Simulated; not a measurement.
# Vacuum-level step, gap and interlayer charge in three AA-stacked sheets of 1T-GeClBr

A sheet of 1T-GeClBr has chlorine on one face and bromine on the other, so it carries a dipole along its normal. The vacuum level then differs between its two sides. In a stack with every sheet the same way up, this difference sets how far the work functions of the two outer faces differ and decides in which sheets the band edges lie. We ask how large the step is for one sheet, what step and gap follow for three, and what charge between the sheets would account for any departure from simple addition.

This monolayer is treated as a hypothetical material: its cell was built from the 1T structure type and relaxed.

## From Poisson's equation to a staircase

Average the charge density over planes parallel to the layer and call it $\bar\rho(z)$. For a neutral sheet with no field outside, integrating Poisson's equation twice gives the Helmholtz relation

$$\phi(+\infty)-\phi(-\infty)=\frac{1}{\varepsilon_0}\int z\,\bar\rho(z)\,dz=\frac{p}{\varepsilon_0A},$$

where $p$ is the dipole of a cell of area $A$, counted along the upward normal. An electron has energy $-e\phi$, so its vacuum level steps by

$$\Delta_1=-\frac{e\,p}{\varepsilon_0A}.$$

It is lower on the side to which the dipole points.

Since the averaged field outside each sheet is zero, a neighbour feels only a constant shift. The first approximation is that stacking leaves each sheet's charge density unchanged. Then $\Delta_n=n\Delta_1$. Each sheet's bands ride on the steps below it, so the highest filled edge and the lowest empty edge lie in opposite outer sheets. Neglecting the mixing of bands between sheets, we have

$$E_{g,n}=E_{g,1}-(n-1)|\Delta_1|.$$

To describe a departure from addition, let electrons of total charge magnitude $q$ per cell move to the upper side of each gap, and place the opposite charges on the mid-planes of the neighbouring sheets, a distance $d$ apart. They make a field $q/(\varepsilon_0A)$. The two half-sheets between the planes polarise against it, together like one free sheet of polarisability $\alpha$. This shortens the effective spacing to

$$d_{eff}=d-\ell,\qquad \ell=\frac{\alpha}{\varepsilon_0A}.$$

With $n-1$ gaps, the missing step gives

$$q=\frac{(\Delta_n^{ref}-\Delta_n)\,\varepsilon_0A}{(n-1)\,e\,d_{eff}}.$$

## Data

| quantity | symbol | value | unit | origin |
| --- | --- | --- | --- | --- |
| dipole of a cell of the monolayer along the upward normal | $p$ | −0.02185 | e Å | computed [1] |
| area of its cell | $A$ | 13.48 | Å² | computed [1] |
| distance between its outer atomic planes | $t$ | 3.110 | Å | computed [1] |
| sheets in the stack | $n$ | 3 | – | from the cell |
| distance between the mid-planes of neighbouring sheets | $d$ | 6.161 | Å | computed [1] |
| dipole per unit field of the monolayer's cell, small fields | $\alpha$ | 0.3408 | e Å²/V | computed [2] |
| computed step of the stack | $\Delta_n^{ref}$ | 0.8590 | eV | computed [1] |
| gap of the monolayer | $E_{g,1}$ | 2.576 | eV | computed [1] |
| area of the stack's cell | $A_s$ | 13.49 | Å² | computed [1] |

[1] Computed: unnamed code, plane-wave DFT, PBE-D3(BJ), built-in PAW.

[2] Computed: unnamed code, plane-wave DFT, PBE-D3(BJ), built-in PAW; response to a field along the normal, atoms held.

Constants: $\varepsilon_0$ = 8.8542×10⁻¹² F/m; $e$ = 1.6022×10⁻¹⁹ C; $c$ = 2.9979×10⁸ m/s.

## One sheet

With lengths in Å and charges in units of $e$, the vacuum permittivity becomes

$$\tilde\varepsilon_0=\frac{8.8542\times10^{-12}}{1.6022\times10^{-19}}\times10^{-10}=0.005526\ e/(\mathrm{V\,Å}).$$

The step is

$$\Delta_1=-\frac{-0.02185}{0.005526\times13.48}=0.2933\ \mathrm{eV}.$$

The dipole points down, and the vacuum level is higher above the layer than below it. Turning the layer over reverses both signs.

In debye, with $1\ \mathrm{D}=(10^{-21}/c)\ \mathrm{C\,m}$ when $c$ is in m/s,

$$p_D=-0.02185\times1.6022\times10^{-19}\times10^{-10}\times2.9979\times10^{8}\times10^{21}=-0.105\ \mathrm{D}.$$

This small dipole matters because every cell carries one. Spread over the distance between the outer atomic planes, the step corresponds to a mean field of

$$F_{in}=\frac{0.2933}{3.110}\times10=0.943\ \mathrm{V/nm},$$

where the factor 10 converts V/Å to V/nm.

## Three sheets

If the steps add,

$$\Delta_3=3\times0.2933=0.8799\ \mathrm{eV}.$$

Two steps separate the bands of the outer sheets, so

$$E_{g,3}=2.576-2\times0.2933=1.99\ \mathrm{eV}.$$

The highest filled edge belongs to the top sheet and the lowest empty edge to the bottom one.

## The charge that would account for the difference

The screening length and effective spacing are

$$\ell=\frac{0.3408}{0.005526\times13.48}=4.575\ \mathrm{Å},$$

$$d_{eff}=6.161-4.575=1.59\ \mathrm{Å}.$$

The full calculation gives a stack step of 0.8590 eV, hence

$$q=\frac{0.8590-0.8799}{2}\times\frac{0.005526\times13.48}{1.59}=-4.90\times10^{-4}\ e.$$

The minus sign means that electrons move downwards across each gap, towards the neighbour with the lower levels. As a sheet density,

$$n_s=\frac{4.90\times10^{-4}}{13.48}\times10^{16}=3.64\times10^{11}\ \mathrm{cm^{-2}}.$$

| step | symbol | value | unit |
| --- | --- | --- | --- |
| vacuum permittivity in e/(V Å) | $\tilde\varepsilon_0$ | 0.005526 | e/(V Å) |
| vacuum level above less below, one sheet | $\Delta_1$ | 0.2933 | eV |
| the dipole in debye | $p_D$ | −0.105 | D |
| mean field that the step would mean over the atoms' span | $F_{in}$ | 0.943 | V/nm |
| step of the stack if the sheets add | $\Delta_n$ | 0.8799 | eV |
| screening length | $\ell$ | 4.575 | Å |
| screened spacing | $d_{eff}$ | 1.59 | Å |
| electrons a cell that have moved to the upper side of each gap, from the missing step | $q$ | −4.90×10⁻⁴ | e |
| as a sheet density | $n_s$ | 3.64×10¹¹ | cm⁻² |
| gap of the staircase | $E_{g,n}$ | 1.99 | eV |

## How well the steps add

| quantity | by hand | reference | unit | hand value less reference |
| --- | --- | --- | --- | --- |
| vacuum step of the stack | 0.8799 | 0.8590 (a) | eV | +0.021 (+2.4 %) |
| gap of the stack (a negative value means overlapping bands) | 1.99 | 2.01 (a) | eV | −0.020 |

(a) Full calculation, as in [1].

The reference is a plane-wave density-functional calculation of the whole stack with PBE-D3(BJ), the same level as the monolayer data. The sum of steps is too large by 2.4 %. For the single sheet the Helmholtz relation is an identity of the calculation; what is tested here is additivity, and it holds well.

The stack keeps a gap, so $n_s$ is not a density of free carriers. Overlap and polarisation at the interfaces can shift bound charge and reduce the step; this cause is argued, not shown. The slightly larger cell area of the stack, 13.49 Å², would by itself lower the step by less than 0.001 eV.

A small relaxation of the atoms is a second possible cause. The full calculation shows that each sheet is thinner in the stack than when free, by roughly 0.01 Å; how much of the miss this carries is not separated here. A loss of about 0.0005 $e$ Å from each sheet's dipole would suffice. An atomic plane with an effective charge of a few tenths of $e$ need move only about 0.002 Å to produce it.

The gap does not decide between the two. Charge moved across the gaps would raise the staircase gap by the whole missing step, about 0.02 eV, while weaker sheet dipoles would raise it by two thirds of that, about 0.014 eV. Rounding and the choice of k-points, which matters at the level of about 0.01 eV, blur this distinction.

The value of $q$ is therefore a translation of the miss into charge, not an independent result. It is also sensitive: a 1 % change in $p$ alone would change $q$ by about 40 %. If the charges sat on the facing atomic planes instead of the mid-planes, with little material between them to polarise, the spacing would be about 3 Å and $q$ about half as large. Only its order of magnitude, a few $10^{-4}$ electrons per cell, should be relied on.

The gaps are those of a semilocal functional, which usually makes them too small. Such a functional also misses the narrowing of the true gap as neighbouring sheets screen an added electron or hole. The agreement supports the staircase shift, not the absolute gap.

## Range of validity

- **Number of sheets.** At this level of calculation the staircase would close the gap at about ten sheets. Beyond that, electrons pass from the top sheets to the bottom ones and the total step levels off. A larger true gap postpones this.
- **Temperature.** At room temperature the gap leaves very few thermal carriers. Heating acts mainly through changes in the structure and dipole, until carriers become numerous enough to screen the steps.
- **Doping and contacts.** In the plate model, roughly $10^{13}$ electrons per cm² moved across one gap would cancel a whole step. With doping, electrodes or charged adsorbates, Poisson's equation must be solved together with the filling of the bands.
- **Coupling.** Mixing between sheets must be weak compared with the step of about 0.3 eV. Otherwise the band edges spread over several sheets, and the stack needs a common electronic calculation.
- **Lateral size and order.** The flake must be much wider than the stack is thick, with all sheets the same way up. Near edges the field spreads outside the stack; a reversed sheet contributes a step of opposite sign.

Wall times in the study that this comes from, which may hold more runs than are used here (PBE-D3(BJ), GeBrCl, k-mesh 18×18×1, cutoff 420 eV), on shared hosts:

| run | atoms | hardware | runs | wall time |
| --- | --- | --- | --- | --- |
| SCF, bands and DOS | 9 | 4 threads of Arm Neoverse V1 | 1 | 62 s |
| SCF, bands and DOS | 3 | 2 threads of AMD EPYC 9R45 (Zen 5) | 1 | 4.4 s |
| SCF and bands | 3 | 2 threads of AMD EPYC 9R45 (Zen 5) | 2 | 4.8 s each |
